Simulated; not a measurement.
# Scatterers in a linear C chain, part 4 of 6

Wanted: T(E), conductance and thermopower of the chain with each of a few defects.

DFT RPBE, plane waves, PAW; relaxation of a chain's period (the session's first sound run).

So far, conductance of the junction (G₀): step 5 (transmission between the leads, 18 atoms, spin none, defect …) 0.0267. Also channels at the energy nearest the Fermi level, one spin: step 3 (bands of the perfect wire) 2.

## Step 7: Relaxation of the scattering region, 16 atoms, spin collinear, defect one C replaced by Cr

This step: DFT RPBE, plane waves, PAW; relaxation of a junction in a chain, ends held.

System of this step: linear C chain, one C replaced by Cr. The cell holds 16 atoms: 15 C and 1 Cr. Cell: a = 7.500 Å, b = 7.500 Å, c = 21.722 Å, α = 90.0°, β = 90.0°, γ = 90.0°. Regions: held atoms, 7 atoms (7 C); free atoms, 9 atoms (8 C and 1 Cr). Vacuum lies along a and b. The structure's axis is c.

9 atoms at the defect are free to relax, while 7 stay where the perfect chain has them, so that the ends still repeat as a lead.

input.yaml

```yaml
crystal:
  lattice:
    - [7.5, 0.0, 0.0]
    - [0.0, 7.5, 0.0]
    - [0.0, 0.0, 21.7216434934]
  atoms:
    - { symbol: C, position: [0.5, 0.5, 0.0] }
    - { symbol: C, position: [0.5, 0.5, 0.059237125] }
    - { symbol: C, position: [0.5, 0.5, 0.118474251] }
    - { symbol: C, position: [0.5, 0.5, 0.177711376] }
    - { symbol: C, position: [0.5, 0.5, 0.236948501] }
    - { symbol: C, position: [0.5, 0.5, 0.296185627] }
    - { symbol: C, position: [0.5, 0.5, 0.355422752] }
    - { symbol: C, position: [0.5, 0.5, 0.414659877] }
    - { symbol: Cr, position: [0.5, 0.5, 0.5], spin: 5.0 }
    - { symbol: C, position: [0.5, 0.5, 0.585340123] }
    - { symbol: C, position: [0.5, 0.5, 0.644577248] }
    - { symbol: C, position: [0.5, 0.5, 0.703814373] }
    - { symbol: C, position: [0.5, 0.5, 0.763051499] }
    - { symbol: C, position: [0.5, 0.5, 0.822288624] }
    - { symbol: C, position: [0.5, 0.5, 0.881525749] }
    - { symbol: C, position: [0.5, 0.5, 0.940762875] }
magnetization:
  spin_polarized: true
kpoints:
  mp_grid: { grid: [1, 1, 3] }
scf:
  occupations: { method: fermi_dirac, width: 0.05 }
hamiltonian:
  xc: rpbe
relax:
  constraints: [{ sites: [0, 1, 2, 3, 13, 14, 15] }]
  f_tol: 0.03
  max_steps: 40
```

Run with:

```console
> dft run input.yaml --threads 4 --pin off --max-ram 8192MiB --backend cpu --events-out ev --progress --plain --runs-dir out
```

Numbers of over 12 decimals in the logs are rounded to 6 here.

The log of the run:

```text
[...]
Crystal: 16 atoms, lattice volume = 1221.842 Å³
Basis set: ecut = 420 eV, 23921 PW (Γ), exchange–correlation on 108×108×300 points (8 copies of the dense FFT grid, shifted against one another)
Bands: 56, of which v1, the nominal top of the filled ones, is band 37 counted from 1 (36 counted from 0)
Symmetry: 16 space group operations
[...]
k-points: 2 of 3
[...]
Starting moments: Σ|m| = 5 μB on 1 of 16 sites
[...]
SCF iter   1: F=—  HF=-7161.742151 eV  |F-HF|=—  |Δ(HF+E_count)|=         —  Δρ=3.64e-2 (↑3.64e-2 ↓2.67e-2)  dr2=5.35e1  dr2_m=2.53e0  M=2.076 μB ∫|m|=4.223 μB  β_m=0.30  ethr=3.10e-3  ⟨swp⟩=6.8  Hψ=1086  notcnv=0  defer=4
[...]
spin=Collinear: Resta preconditioning applied to the charge; magnetization (m = ρ↑ − ρ↓) channel mixes plain (no charge-response kernel on spin).
SCF iter   2: F=—  HF=-7154.695912 eV  |F-HF|=—  |Δ(HF+E_count)|=    7.05e0  Δρ=2.00e-2 (↑2.00e-2 ↓1.76e-2)  dr2=3.85e1  dr2_m=2.00e-1  M=4.008 μB ∫|m|=5.239 μB  β_m=0.29  ethr=3.10e-3  ⟨swp⟩=4.0  Hψ=557  notcnv=0  defer=43
[...]
SCF iter  15: F=-7149.361751 eV  HF=-7149.361760 eV  |F-HF|=8.90e-6  |Δ(HF+E_count)|=   2.81e-6  Δρ=1.14e-5 (↑1.14e-5 ↓5.14e-6)  dr2=9.41e-6  dr2_m=3.99e-7  M=3.859 μB ∫|m|=5.110 μB  ethr=2.51e-8  ⟨swp⟩=3.0  Hψ=654  notcnv=0
SCF 1 converged in 15 iterations: F = -7149.361751 eV  dr2 = 9.41e-6
[...]
relax step   1: F+E_penalty+E_count = -7149.36175116 eV  Δ(F+E_penalty+E_count) = +0.000e0 eV  max|allowed force component| = 2.382e0 eV/Å  Δτ_max = 0.0000 Å  (15 SCF iters, dr2 threshold 2.25e-5 eV, accepted)
[...]
Starting moments: Σ|m| = 5 μB on 1 of 16 sites; this step starts from the density that it was given
[...]
SCF iter   8: F=-7149.489674 eV  HF=-7149.489706 eV  |F-HF|=3.13e-5  |Δ(HF+E_count)|=   3.77e-6  Δρ=3.92e-5 (↑3.92e-5 ↓1.10e-5)  dr2=3.65e-5  dr2_m=4.15e-6  M=3.920 μB ∫|m|=5.209 μB  ethr=5.61e-8  ⟨swp⟩=1.5  Hψ=622  notcnv=0
SCF 2 converged in 8 iterations: F = -7149.489674 eV  dr2 = 3.65e-5
relax step   2: F+E_penalty+E_count = -7149.48967424 eV  Δ(F+E_penalty+E_count) = -1.279e-1 eV  max|allowed force component| = 1.101e0 eV/Å  Δτ_max = 0.0341 Å  (8 SCF iters, dr2 threshold 1.00e-4 eV, accepted)
SCF iter   1: F=—  HF=-7149.521662 eV  |F-HF|=—  |Δ(HF+E_count)|=         —  Δρ=1.29e-3 (↑1.29e-3 ↓1.05e-3)  dr2=3.67e-2  dr2_m=6.53e-3  M=3.951 μB ∫|m|=5.318 μB  β_m=0.65  ethr=2.75e-4  ⟨swp⟩=4.5  Hψ=530  notcnv=0  defer=43
[...]
SCF iter   8: F=-7149.513595 eV  HF=-7149.513621 eV  |F-HF|=2.56e-5  |Δ(HF+E_count)|=   8.41e-6  Δρ=2.95e-5 (↑2.95e-5 ↓8.12e-6)  dr2=2.86e-5  dr2_m=2.61e-6  M=3.943 μB ∫|m|=5.280 μB  ethr=1.73e-8  ⟨swp⟩=2.0  Hψ=714  notcnv=0
SCF 3 converged in 8 iterations: F = -7149.513595 eV  dr2 = 2.86e-5
relax step   3: F+E_penalty+E_count = -7149.51359517 eV  Δ(F+E_penalty+E_count) = -2.392e-2 eV  max|allowed force component| = 2.150e-1 eV/Å  Δτ_max = 0.0219 Å  (8 SCF iters, dr2 threshold 7.58e-5 eV, accepted)
[...]
relax step   4: F+E_penalty+E_count = -7149.51426341 eV  Δ(F+E_penalty+E_count) = -6.682e-4 eV  max|allowed force component| = 5.659e-2 eV/Å  Δτ_max = 0.0023 Å  (8 SCF iters, dr2 threshold 2.89e-6 eV, accepted)
SCF iter   1: F=—  HF=-7149.514747 eV  |F-HF|=—  |Δ(HF+E_count)|=         —  Δρ=3.89e-5 (↑3.87e-5 ↓3.89e-5)  dr2=6.45e-5  dr2_m=1.03e-7  M=3.945 μB ∫|m|=5.268 μB  β_m=0.65  ethr=1.63e-6  ⟨swp⟩=4.0  Hψ=389  notcnv=0  defer=43
[...]
SCF iter   7: F=-7149.514322 eV  HF=-7149.514322 eV  |F-HF|=1.67e-8  |Δ(HF+E_count)|=   1.68e-8  Δρ=8.06e-7 (↑6.29e-7 ↓8.06e-7)  dr2=2.24e-8  dr2_m=2.64e-9  M=3.945 μB ∫|m|=5.267 μB  ethr=7.53e-11  ⟨swp⟩=2.0  Hψ=720  notcnv=0
SCF 5 converged in 7 iterations: F = -7149.514322 eV  dr2 = 2.24e-8
relax step   5: F+E_penalty+E_count = -7149.51432238 eV  Δ(F+E_penalty+E_count) = -5.897e-5 eV  max|allowed force component| = 3.406e-4 eV/Å  Δτ_max = 0.0009 Å  (7 SCF iters, accepted)
SCF converged after 7 iterations
Magnetization: 3.9447 μB (38.9724 up, 35.0276 down)
Absolute magnetization: 5.2668 μB (∫|ρ↑−ρ↓|, with the PAW one-centre terms)
[...]
Per-site moments (μB) at R_I (Å): [(0.019066, 0.530775), (-0.020407, 0.530775), (0.019101, 0.530775), (-0.021424, 0.528079), (0.017875, 0.518674), (-0.023393, 0.518674), (0.020752, 0.519678), (-0.052030, 0.519678), (2.783679, 0.787185), (-0.052030, 0.519678), (0.020752, 0.519678), (-0.023393, 0.518674), (0.017875, 0.518674), (-0.021424, 0.528079), (0.019101, 0.530775), (-0.020407, 0.530775)]
Free energy (F): -7149.514322 eV
[...]
Internal energy: -7149.454229 eV  (E = F + TS)
E sigma→0 (E₀):  -7149.484276 eV
Entropy (-TS):   -0.060093 eV (-3.756 meV/atom)
Fermi energy:    -3.700185 eV
[...]
--- Forces (eV/Å), atoms counted from 1 ---
  atom   1  C      0.00000000     0.00000000     0.00000000
  atom   2  C      0.00000000     0.00000000    -0.30517812
  atom   3  C      0.00000000     0.00000000     0.65142666
  atom   4  C      0.00000000     0.00000000    -1.64736287
  atom   5  C      0.00000000     0.00000000     0.00003009
  atom   6  C      0.00000000     0.00000000    -0.00002013
  atom   7  C      0.00000000     0.00000000     0.00014926
  atom   8  C      0.00000000     0.00000000    -0.00034061
  atom   9  Cr     0.00000000     0.00000000     0.00000000
  atom  10  C      0.00000000     0.00000000     0.00034061
  atom  11  C      0.00000000     0.00000000    -0.00014926
  atom  12  C      0.00000000     0.00000000     0.00002013
  atom  13  C      0.00000000     0.00000000    -0.00003009
  atom  14  C      0.00000000     0.00000000     1.64736287
  atom  15  C      0.00000000     0.00000000    -0.65142666
  atom  16  C      0.00000000     0.00000000     0.30517812
  max |Σ_I F_I| component: 1.26e-29 eV/Å
--- Relaxed structure (5 steps of the walk, 5 accepted, 0 SCFs on fresh bases) ---
  F+E_penalty+E_count = -7149.51432238 eV   max|allowed force component| = 3.406e-4 eV/Å
  atoms:
    - { symbol: C, position: [0.5, 0.5, 0.0] }
    - { symbol: C, position: [0.5, 0.5, 0.059237] }
    - { symbol: C, position: [0.5, 0.5, 0.118474] }
    - { symbol: C, position: [0.5, 0.5, 0.177711376] }
    - { symbol: C, position: [0.5, 0.5, 0.236648] }
    - { symbol: C, position: [0.5, 0.5, 0.294534] }
    - { symbol: C, position: [0.5, 0.5, 0.354148] }
    - { symbol: C, position: [0.5, 0.5, 0.412146] }
    - { symbol: Cr, position: [0.5, 0.5, 0.5] }
    - { symbol: C, position: [0.5, 0.5, 0.587854] }
    - { symbol: C, position: [0.5, 0.5, 0.645852] }
    - { symbol: C, position: [0.5, 0.5, 0.705466] }
    - { symbol: C, position: [0.5, 0.5, 0.763352] }
    - { symbol: C, position: [0.5, 0.5, 0.822288624] }
    - { symbol: C, position: [0.5, 0.5, 0.881526] }
    - { symbol: C, position: [0.5, 0.5, 0.940762875] }
```

The job ended after 33 s (4 threads of Arm Neoverse V1, shared host; peak memory 1.8 GiB).

Relaxation path:

```
step  energy less that of the first step (eV)  largest force component (eV/Å)
   1                                   0.0000                          2.3824
   2                                  -0.1279                          1.1009
   3                                  -0.1518                          0.2150
   4                                  -0.1525                          0.0566
   5                                  -0.1526                          0.0003
```

Forces are held to the 16 operations that the run works with; a distortion that breaks them can't arise in this run.

The atoms that moved most (Å):

```csv
atom,dx,dy,dz,length
C8,0.000,0.000,-0.055,0.055
C10,0.000,0.000,0.055,0.055
C12,0.000,0.000,0.036,0.036
C6,0.000,0.000,-0.036,0.036
C7,0.000,0.000,-0.028,0.028
C11,0.000,0.000,0.028,0.028
C13,0.000,0.000,0.007,0.007
C5,0.000,0.000,-0.007,0.007
```

The relaxed structure:

```cif
data_structure
_symmetry_space_group_name_H-M 'P 1'
_symmetry_Int_Tables_number 1
_cell_length_a 7.5000
_cell_length_b 7.5000
_cell_length_c 21.7216
_cell_angle_alpha 90.000
_cell_angle_beta 90.000
_cell_angle_gamma 90.000
_cell_volume 1221.84
loop_
_atom_site_label
_atom_site_type_symbol
_atom_site_fract_x
_atom_site_fract_y
_atom_site_fract_z
_atom_site_occupancy
C1 C 0.50000 0.50000 0.00000 1
C2 C 0.50000 0.50000 0.05924 1
C3 C 0.50000 0.50000 0.11847 1
C4 C 0.50000 0.50000 0.17771 1
C5 C 0.50000 0.50000 0.23665 1
C6 C 0.50000 0.50000 0.29453 1
C7 C 0.50000 0.50000 0.35415 1
C8 C 0.50000 0.50000 0.41215 1
Cr9 Cr 0.50000 0.50000 0.50000 1
C10 C 0.50000 0.50000 0.58785 1
C11 C 0.50000 0.50000 0.64585 1
C12 C 0.50000 0.50000 0.70547 1
C13 C 0.50000 0.50000 0.76335 1
C14 C 0.50000 0.50000 0.82229 1
C15 C 0.50000 0.50000 0.88153 1
C16 C 0.50000 0.50000 0.94076 1
```

Numbers from this step:

| Quantity | Value |
| --- | --- |
| energy at zero smearing | -7149.4843 eV |
| total moment | 3.945 μB |
| absolute moment | 5.267 μB |

Site moment by atom:

```csv
atom,site moment (μB)
C1,0.02
C2,-0.02
C3,0.02
C4,-0.02
C5,0.02
C6,-0.02
C7,0.02
C8,-0.05
Cr9,2.78
C10,-0.05
C11,0.02
C12,-0.02
C13,0.02
C14,-0.02
C15,0.02
C16,-0.02
```

The largest force component on a free atom ends at 0.000 eV/Å, under the limit of 0.03. Cr ends nearest to C at 1.91 Å and C at 1.91 Å; its sphere holds +2.78 μB.

## Step 8: Transmission, 16 atoms, spin collinear, defect one C replaced by Cr

This step: DFT RPBE, plane waves, PAW; transmission of a junction in a chain.

The transmission is computed for this geometry, now with spin, unlike the transmission run before, since moments are present or seeded here.

input.yaml

```yaml
crystal:
  lattice:
    - [7.5, 0.0, 0.0]
    - [0.0, 7.5, 0.0]
    - [0.0, 0.0, 21.7216434934]
  atoms:
    - { symbol: C, position: [0.5, 0.5, 0.0] }
    - { symbol: C, position: [0.5, 0.5, 0.059237125] }
    - { symbol: C, position: [0.5, 0.5, 0.118474251] }
    - { symbol: C, position: [0.5, 0.5, 0.177711376] }
    - { symbol: C, position: [0.5, 0.5, 0.2366475961] }
    - { symbol: C, position: [0.5, 0.5, 0.2945342103] }
    - { symbol: C, position: [0.5, 0.5, 0.3541476094] }
    - { symbol: C, position: [0.5, 0.5, 0.4121462337], spin: -0.05 }
    - { symbol: Cr, position: [0.5, 0.5, 0.5], spin: 2.78 }
    - { symbol: C, position: [0.5, 0.5, 0.5878537663], spin: -0.05 }
    - { symbol: C, position: [0.5, 0.5, 0.6458523906] }
    - { symbol: C, position: [0.5, 0.5, 0.7054657897] }
    - { symbol: C, position: [0.5, 0.5, 0.7633524039] }
    - { symbol: C, position: [0.5, 0.5, 0.822288624] }
    - { symbol: C, position: [0.5, 0.5, 0.881525749] }
    - { symbol: C, position: [0.5, 0.5, 0.940762875] }
magnetization:
  spin_polarized: true
kpoints:
  mp_grid: { grid: [1, 1, 6] }
scf:
  occupations: { method: fermi_dirac, width: 0.05 }
hamiltonian:
  xc: rpbe
output:
  transmission:
    e_range: [-2, 2]
    de: 0.035
    kmesh: [1, 1]
    reduced_basis: true
    leads: [[15, 0]]
  dos: { projected: true, e_range: [-4, 3] }
  write_potential: true
  write_density: true
  volumetric_format: npy
```

The log of the run:

```text
[...]
Crystal: 16 atoms, lattice volume = 1221.842 Å³
Basis set: ecut = 420 eV, 23921 PW (Γ)
Bands: 55, of which v1, the nominal top of the filled ones, is band 37 counted from 1 (36 counted from 0)
Symmetry: 16 space group operations
[...]
k-points: 4 of 6
[...]
Starting moments: Σ|m| = 2.88 μB on 3 of 16 sites
[...]
SCF iter   1: F=—  HF=-7152.609330 eV  |F-HF|=—  |Δ(HF+E_count)|=         —  Δρ=3.22e-2 (↑3.22e-2 ↓3.07e-2)  dr2=9.53e1  dr2_m=1.40e-1  M=2.016 μB ∫|m|=3.142 μB  β_m=0.30  ethr=3.10e-3  ⟨swp⟩=5.9  Hψ=2032  notcnv=0  defer=21
[...]
SCF iter  18: F=-7149.498005 eV  HF=-7149.498006 eV  |F-HF|=8.72e-8  |Δ(HF+E_count)|=   1.81e-8  Δρ=1.50e-6 (↑1.50e-6 ↓3.85e-7)  dr2=9.06e-8  dr2_m=6.24e-9  M=3.773 μB ∫|m|=5.532 μB  ethr=7.78e-11  ⟨swp⟩=29.5  Hψ=3673  notcnv=0
SCF 1 converged in 18 iterations: F = -7149.498005 eV  dr2 = 9.06e-8
[...]
transmission: 56 of 336 steps passed
transmission: 84 of 336 steps passed
[...]
transmission: 336 of 336 steps passed
[...]
SCF converged after 18 iterations
Magnetization: 3.7729 μB (38.8865 up, 35.1135 down)
Absolute magnetization: 5.5324 μB (∫|ρ↑−ρ↓|, with the PAW one-centre terms)
[...]
Per-site moments (μB) at R_I (Å): [(0.024295, 0.530775), (-0.030487, 0.530775), (0.024211, 0.530775), (-0.031505, 0.528079), (0.022213, 0.518674), (-0.032692, 0.518674), (0.024417, 0.519678), (-0.060173, 0.519678), (2.782093, 0.787185), (-0.060173, 0.519678), (0.024417, 0.519678), (-0.032692, 0.518674), (0.022213, 0.518674), (-0.031505, 0.528079), (0.024211, 0.530775), (-0.030487, 0.530775)]
Free energy (F): -7149.498005 eV
[...]
Internal energy: -7149.427236 eV  (E = F + TS)
E sigma→0 (E₀):  -7149.462620 eV
Entropy (-TS):   -0.070770 eV (-4.423 meV/atom)
Fermi energy:    -3.717699 eV
[...]
--- Band table (eV; the first three rows and the last of 8) ---
  k-point 0 ↑: bands = [... 33 lower, -4.7231, -4.4769, -4.4769, -4.1024, -4.0997, -3.8728, -2.7785, -2.7785, ... 14 higher]
  k-point 1 ↑: bands = [... 33 lower, -4.8964, -4.2797, -4.2797, -4.1024, -4.0997, -3.8728, -2.9538, -2.9538, ... 14 higher]
  k-point 2 ↑: bands = [... 33 lower, -5.1071, -4.1024, -4.0997, -3.9898, -3.9898, -3.8728, -3.2554, -3.2554, ... 14 higher]
  k-point 3 ↓: bands = [... 33 lower, -4.8856, -3.6354, -3.6354, -2.5359, -2.5359, -1.5311, -0.7160, -0.7160, ... 14 higher]
--- Transmission ---
  basis      : 497 plane waves across, 28 finite elements along
  points     : 1, standing for a mesh of 1 x 1
[...]
filled         : 53.1 meV under the level at which it is neutral
    channels       : 2.000000e0 up, 2.000000e0 down
[...]
junction   : crystal 0 to crystal 0, 0.11 to 20.55 Å
    transmission   : 1.650445e0 up, 1.187113e-1 down
    error estimate : 1.446318e-4 up, 2.573714e-5 down from the reduction of the transverse basis, at the most 1.740518e-4 at -0.565000 eV
    conductance    : 1.2157e14 S/m² at 300 K (1.2154e14 on every other energy)
[...]
resistance     : 1.5390e-3 Ω µm² beyond half of each lead's own
```

Elapsed: 51 s, on 4 threads; peak memory 2.2 GiB; 3.1 min of CPU time.

This step gave:

```
energy at zero smearing                                       : -7149.4626 eV
total moment                                                  : 3.773 μB
absolute moment                                               : 5.532 μB
transmission at the energy nearest the Fermi level, spin up   : 1.650
transmission at the energy nearest the Fermi level, spin down : 0.1187
channels at the energy nearest the Fermi level, spin up       : 2
channels at the energy nearest the Fermi level, spin down     : 2
step of the lead's Hamiltonian                                : 60.6 meV
conductance of the junction                                   : 0.8826 G₀
```

Table of transmission by energy, zero at the Fermi level:

```
energy (eV)  spin up  spin down
      -2.00    0.437     0.0313
      -1.90    0.497     0.0344
      -1.79    0.562     0.0381
      -1.69    0.633     0.0424
      -1.58    0.714     0.0474
      -1.48    0.805     0.0532
      -1.37    0.911     0.0597
      -1.23     1.08     0.0690
      -1.12     1.23     0.0764
      -1.02     1.39     0.0836
      -0.92     1.56     0.0904
      -0.81     1.73     0.0965
      -0.70     1.87      0.102
      -0.60     1.96      0.106
      -0.49     2.00      0.109
      -0.39     1.98      0.111
      -0.28     1.91      0.113
      -0.18     1.82      0.115
      -0.07     1.72      0.117
      -0.01     1.65      0.119
       0.07     1.58      0.121
       0.17     1.49      0.124
       0.28     1.41      0.129
       0.38     1.35      0.135
       0.48     1.29      0.143
       0.59     1.24      0.153
       0.69     1.20      0.167
       0.80     1.17      0.183
       0.91     1.14      0.204
       1.01     1.12      0.230
       1.11     1.10      0.263
       1.22     1.08      0.303
       1.36     1.06      0.373
       1.47     1.04      0.439
       1.57     1.03      0.520
       1.68     1.01      0.617
       1.78     1.00      0.732
       1.89    0.994      0.862
       1.99    0.988       1.01
```

Open channels of the lead against energy, zero at the Fermi level:

```
energy (eV)  spin up  spin down
      -2.00        2          2
      -1.90        2          2
      -1.79        2          2
      -1.69        2          2
      -1.58        2          2
      -1.48        2          2
      -1.37        2          2
      -1.23        2          2
      -1.12        2          2
      -1.02        2          2
      -0.92        2          2
      -0.81        2          2
      -0.70        2          2
      -0.60        2          2
      -0.49        2          2
      -0.39        2          2
      -0.28        2          2
      -0.18        2          2
      -0.07        2          2
      -0.01        2          2
       0.07        2          2
       0.17        2          2
       0.28        2          2
       0.38        2          2
       0.48        2          2
       0.59        2          2
       0.69        2          2
       0.80        2          2
       0.91        2          2
       1.01        2          2
       1.11        2          2
       1.22        2          2
       1.36        2          2
       1.47        2          2
       1.57        2          2
       1.68        2          2
       1.78        2          2
       1.89        2          2
       1.99        2          2
```

Projected DOS an atom over height of the atomic layer and energy from the Fermi level. Layers: C C C C C C C C Cr C C C C C C C (hydrogen named only where alone); broadened by a Gaussian of 0.15 eV, since few k-points sample the long cell.

Ten even steps from '0' (0.00 states/eV) to '9' (6.61 states/eV), each cell a mean:
```
0000000000000000
0000000000000000
0000000000000000
0000000000000000
0000000000000000
0000000010000000
0000000060000000
0000000090000000
0000000030000000
0000000000000000
1010000101000010
0000000010000000
0000000000000000
0000000000000000
0100101101101001
0000000000000000
0000000000000000
1001001101100100
1001001404100100
0000000101000000
0010011000110010
0010011000110010
```
Columns: height of the atomic layer (Å) from 0 to 20.4 (not evenly spaced); rows upwards: energy from the Fermi level (eV) from -3.98 to 1.47.

The conductance is 0.883 G₀, with 2 spin-up and 2 spin-down channels open in the lead. The lead's Hamiltonian steps by 60.6 meV, which the program calls too much for a lead.

(Part 4 of 6 ends here.)

[Logs are printed without paths, hosts, clocks, repeated set-up lines and the standing remarks that a program may print on its own settings, such as how far it seeks lower states.]

[Hosts, paths, dates, database ids (printed as entryN), source tags and the programs' standing remarks are cut or masked in the printed files.]
